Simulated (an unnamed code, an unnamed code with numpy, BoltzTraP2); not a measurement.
# Carriers in KScSe2 (invented, CuAu-ordered zincblende type), part 2 of 3

Wanted: the gap, valleys, effective masses and constant-relaxation-time transport of KScSe2 (invented, CuAu-ordered zincblende type).

unnamed code; DFT PBE, scalar-relativistic, plane waves, PAW.

So far, gap on the ground-state mesh (eV): step 2 (a first look on a coarse mesh) 1.46; step 4 (relaxing the structure) 2.29; step 5 (tighter thresholds) 2.29; step 6 (bands over the whole zone) 2.29; step 7 (curvature at the band edges) 2.29.

## (8) Boltzmann transport at constant relaxation time

The bands are interpolated by star functions and summed on a fine mesh. With rigid bands and one relaxation time τ, the Seebeck coefficient is free of τ and the conductivities scale with it.

This step: DFT PBE, scalar-relativistic, plane waves, PAW (unnamed code with numpy post-processing).

Numbers from this step:

* hole density-of-states mass at 300 K: 11.9 m_e, all valleys
* electron density-of-states mass at 300 K: 7.93 m_e, all valleys; rough where light
* gap used: 2.285 eV

Rigid bands, constant relaxation time; rows that the mesh does not resolve are left out; y agrees with x. Transport, by row, the first 40 of 48 rows:

```
T (K)  doping (cm^-3, + holes)  mu - E_VBM (eV)  S x (uV/K)  S z (uV/K)  sigma/tau x (1/(Ω m s))  sigma/tau z (1/(Ω m s))  kappa_e/tau x (W/(m K s))  kappa_e/tau z (W/(m K s))  S² sigma/tau x (W/(m K² s))  S² sigma/tau z (W/(m K² s))  R_H, B along z (cm³/C)  Lorenz number (1e-8 V²/K²)  conductivity mass (m_e)  minority/majority carriers  mean S with tau ~ 1/DOS (uV/K)
  300                 -1.00e21            2.329      -123.9      -136.8                  1.66e19                  1.33e17                    8.78e13                    6.30e11                      2.54e11                       2.48e9                -0.00524                        1.76                     2.54                    7.80e-40                            -122
  300                 -3.00e20            2.277      -228.2      -255.2                  4.79e18                  3.36e16                    2.23e13                    1.45e11                      2.49e11                       2.19e9                 -0.0188                        1.55                     2.64                    1.90e-38                          -229.1
  300                 -1.00e20            2.243      -323.8      -355.3                  1.58e18                  1.05e16                    7.05e12                    4.45e10                      1.65e11                       1.33e9                 -0.0577                        1.49                     2.67                    2.10e-37                          -325.3
  300                 -3.00e19            2.211        -428        -461                  4.70e17                  3.08e15                    2.07e12                    1.29e10                      8.62e10                       6.55e8                  -0.194                        1.47                     2.69                    2.50e-36                          -429.6
  300                 -1.00e19            2.182      -522.8      -556.2                  1.57e17                  1.02e15                    6.88e11                     4.28e9                      4.28e10                       3.16e8                  -0.583                        1.46                     2.69                    2.30e-35                          -524.4
  300                 -3.00e18             2.15      -626.6      -660.2                  4.70e16                  3.05e14                    2.06e11                     1.28e9                      1.84e10                       1.33e8                   -1.94                        1.46                     2.69                    2.60e-34                          -628.3
  300                 -1.00e18            2.122      -721.3      -754.9                  1.56e16                  1.02e14                    6.86e10                     4.26e8                       8.14e9                     58000000                   -5.83                        1.46                     2.69                    2.30e-33                          -722.9
  300                 -1.00e17            2.062      -919.7      -953.4                  1.56e15                  1.02e13                     6.86e9                   42600000                       1.32e9                      9240000                   -58.3                        1.46                     2.69                    2.30e-31                          -921.4
  300                  1.00e17           0.2389       983.6       966.4                  1.04e15                  2.53e13                     3.81e9                     1.73e8                       1.00e9                     23600000                      65                        1.24                     4.03                    2.30e-31                           977.7
  300                  1.00e18           0.1794       785.2         768                  1.04e16                  2.53e14                    3.81e10                     1.73e9                       6.38e9                       1.49e8                     6.5                        1.24                     4.03                    2.30e-33                           779.3
  300                  3.00e18            0.151       690.5       673.4                  3.10e16                  7.58e14                    1.14e11                     5.19e9                      1.48e10                       3.44e8                    2.17                        1.24                     4.03                    2.60e-34                           684.7
  300                  1.00e19           0.1198       586.8       569.8                  1.04e17                  2.52e15                    3.81e11                    1.73e10                      3.56e10                       8.19e8                    0.65                        1.24                     4.04                    2.30e-35                             581
  300                  3.00e19           0.0912       492.1       475.7                  3.10e17                  7.53e15                    1.14e12                    5.19e10                      7.51e10                       1.70e9                   0.217                        1.24                     4.04                    2.60e-36                           486.6
  300                  1.00e20           0.0594       388.4       373.8                  1.03e18                  2.48e16                    3.82e12                    1.73e11                      1.56e11                       3.46e9                  0.0648                        1.25                     4.05                    2.20e-37                           383.6
  300                  3.00e20           0.0291       293.7       284.3                  3.08e18                  7.14e16                    1.15e13                    5.23e11                      2.66e11                       5.78e9                  0.0215                        1.26                     4.07                    2.30e-38                           291.2
  300                  1.00e21          -0.0087       190.1       198.9                  1.00e19                  2.16e17                    3.89e13                    1.78e12                      3.63e11                       8.52e9                 0.00635                        1.31                     4.16                    1.60e-39                           194.7
  600                 -1.00e21            2.307      -174.6      -178.2                  1.62e19                  1.31e17                    1.42e14                    1.16e12                      4.95e11                       4.16e9                 -0.0048                        1.46                     2.59                    1.00e-19                          -163.4
  600                 -3.00e20            2.226      -279.7        -288                  4.86e18                  3.80e16                    3.98e13                    3.06e11                      3.80e11                       3.16e9                 -0.0167                        1.36                      2.6                    1.60e-18                          -271.1
  600                 -1.00e20            2.164        -375      -384.8                  1.62e18                  1.25e16                    1.30e13                    9.80e10                      2.27e11                       1.85e9                 -0.0508                        1.34                      2.6                    1.60e-17                            -367
  600                 -3.00e19              2.1        -479      -489.4                  4.85e17                  3.73e15                    3.86e12                    2.90e10                      1.11e11                       8.93e8                   -0.17                        1.33                     2.61                    1.80e-16                          -471.3
  600                 -1.00e19            2.043      -573.7      -584.3                  1.62e17                  1.24e15                    1.28e12                     9.63e9                      5.32e10                       4.24e8                  -0.511                        1.33                     2.61                    1.70e-15                          -566.1
  600                 -3.00e18            1.981      -677.5      -688.1                  4.85e16                  3.72e14                    3.85e11                     2.88e9                      2.22e10                       1.76e8                    -1.7                        1.32                     2.61                    1.80e-14                          -669.9
  600                 -1.00e18            1.924      -772.1      -782.8                  1.62e16                  1.24e14                    1.28e11                     9.61e8                       9.63e9                     76000000                   -5.11                        1.32                     2.61                    1.70e-13                          -764.5
  600                 -1.00e17            1.805      -970.6      -981.2                  1.62e15                  1.24e13                    1.28e10                   96100000                       1.52e9                     11900000                   -51.1                        1.32                     2.61                    1.70e-11                            -963
  600                  1.00e17           0.5213        1022        1119                  8.80e14                  3.02e13                     4.66e9                     4.62e8                       9.18e8                     37700000                    77.1                       0.911                     4.72                    1.70e-11                            1039
  600                  1.00e18           0.4022       823.1       920.4                  8.80e15                  3.02e14                    4.66e10                     4.62e9                       5.96e9                       2.55e8                    7.71                       0.911                     4.72                    1.70e-13                           840.2
  600                  3.00e18           0.3454       728.5       825.7                  2.64e16                  9.04e14                    1.40e11                    1.38e10                      1.40e10                       6.17e8                    2.57                       0.911                     4.73                    1.80e-14                           745.5
  600                  1.00e19           0.2831       624.7         722                  8.79e16                  3.02e15                    4.66e11                    4.62e10                      3.43e10                       1.57e9                   0.771                       0.911                     4.73                    1.70e-15                           641.8
  600                  3.00e19           0.2261         530       627.5                  2.64e17                  9.05e15                    1.40e12                    1.38e11                      7.40e10                       3.56e9                   0.257                       0.912                     4.73                    1.80e-16                           547.1
  600                  1.00e20           0.1632         426       524.4                  8.77e17                  3.02e16                    4.67e12                    4.61e11                      1.59e11                       8.32e9                  0.0773                       0.916                     4.74                    1.60e-17                           443.4
  600                  3.00e20           0.1045       330.7       431.5                  2.61e18                  9.13e16                    1.41e13                    1.38e12                      2.86e11                      1.70e10                   0.026                       0.925                     4.77                    1.70e-18                           348.8
  600                  1.00e21           0.0354       224.8       333.1                  8.50e18                  3.14e17                    4.77e13                    4.56e12                      4.30e11                      3.49e10                 0.00802                       0.961                     4.88                    1.40e-19                             245
  900                 -1.00e21            2.269      -203.6        -218                  1.49e19                  1.23e17                    1.65e14                    1.94e12                      6.17e11                       5.84e9                -0.00479                        1.24                     2.83                    7.20e-13                          -190.5
  900                 -3.00e20            2.159      -308.4      -322.2                  4.55e18                  3.70e16                    4.83e13                    5.39e11                      4.33e11                       3.84e9                 -0.0163                        1.18                     2.78                    9.90e-12                          -296.4
  900                 -1.00e20            2.069      -403.5      -417.3                  1.52e18                  1.23e16                    1.59e13                    1.75e11                      2.48e11                       2.15e9                 -0.0491                        1.17                     2.77                    9.40e-11                          -391.8
  900                 -3.00e19            1.974      -507.4      -521.3                  4.57e17                  3.69e15                    4.77e12                    5.22e10                      1.18e11                       1.00e9                  -0.164                        1.16                     2.76                     1.10e-9                          -495.8
  900                 -1.00e19            1.888      -602.1        -616                  1.52e17                  1.23e15                    1.59e12                    1.74e10                      5.53e10                       4.67e8                  -0.492                        1.16                     2.76                     9.70e-9                          -590.6
  900                 -3.00e18            1.795      -705.9      -719.8                  4.57e16                  3.69e14                    4.76e11                     5.20e9                      2.28e10                       1.91e8                   -1.64                        1.16                     2.76                     1.10e-7                          -694.3
  900                 -1.00e18             1.71      -800.6      -814.4                  1.52e16                  1.23e14                    1.59e11                     1.74e9                       9.77e9                     81600000                   -4.93                        1.16                     2.76                     9.70e-7                            -789
  900                 -1.00e17            1.531      -998.9       -1012                  1.52e15                  1.23e13                    1.64e10                     2.06e8                       1.52e9                     12600000                   -49.2                         1.2                     2.76                     9.70e-5                          -987.4
```

Mean of the diagonal. Seebeck coefficient against p-type doping:

```
p-type doping (cm^-3)  300 K (μV/K)  600 K (μV/K)  900 K (μV/K)
               1.0e17           978          1054          1074
               1.0e18           780           856           876
               3.0e18           685           761           781
               1.0e19           581           657           677
               3.0e19           487           562           583
               1.0e20           384           459           479
               3.0e20           291           364           384
               1.0e21           193           261           278
```

The density of states has structure finer than the step of the table below, so its rows give means over 0.2 eV, whole bins alone (the curve runs from -1.5 to 3.78 eV). Peaks (eV: height): -1.38: 15.4, -1.32: 16.2, -1.16: 17.9, -0.76: 11.1, -0.06: 11.0, 2.66: 17.9, 3.14: 10.7.

The density of states by energy, zero at the valence-band maximum; means over each step:

energy (eV), density of states (states/eV/cell) and a bar:
```
     -1.4       10.9 ##############################
     -1.2        9.0 #########################
     -1.0        2.5 #######
     -0.8        5.8 ################
     -0.6        3.2 #########
     -0.4        2.1 ######
     -0.2        5.9 ################
      0.0        3.8 ##########
      0.2        0.0 
      0.4        0.0 
      0.6        0.0 
      0.8        0.0 
      1.0        0.0 
      1.2        0.0 
      1.4        0.0 
      1.6        0.0 
      1.8        0.0 
      2.0        0.0 
      2.2        0.2 #
      2.4        2.9 ########
      2.6        7.3 ####################
      2.8        2.9 ########
      3.0        7.3 ####################
      3.2        6.6 ##################
      3.4        4.2 ############
      3.6        5.7 ################
```

Settings: bands on 14×14×8 points, 1170 star functions (5 a point), sums on 81×81×48; no shift of the gap.

Measured cost of this study's runs, whether or not they are used above (unnamed code, PBE, KScSe2, 4 atoms, cutoff 420 eV), all on 2 threads of Arm Neoverse V1, shared host:

| run | k-mesh | dense mesh | runs | wall time |
| --- | --- | --- | --- | --- |
| SCF | 4×4×4 | – | 1 | 6.3 s |
| cell relaxation | 4×4×4 | – | 1 | 53 s |
| cell relaxation | 6×6×4 | – | 2 | 23 to 31 s each |
| SCF, dense-mesh levels and bands, from a saved state | 6×6×4 | 14×14×8 | 1 | 53 s |
| SCF and states at listed k-points, from a saved state | 6×6×4 | – | 1 | 55 s |

(Continued in part 3 of 3.)

[Launcher and loader lines and one remark on files are left out of these logs.]

[Logs are printed without paths, hosts, clocks, repeated set-up lines and the standing remarks that a program may print on its own settings, such as how far it seeks lower states.]

[Hosts, paths, dates, database ids (printed as entryN), source tags and the programs' standing remarks are cut or masked in the printed files.]
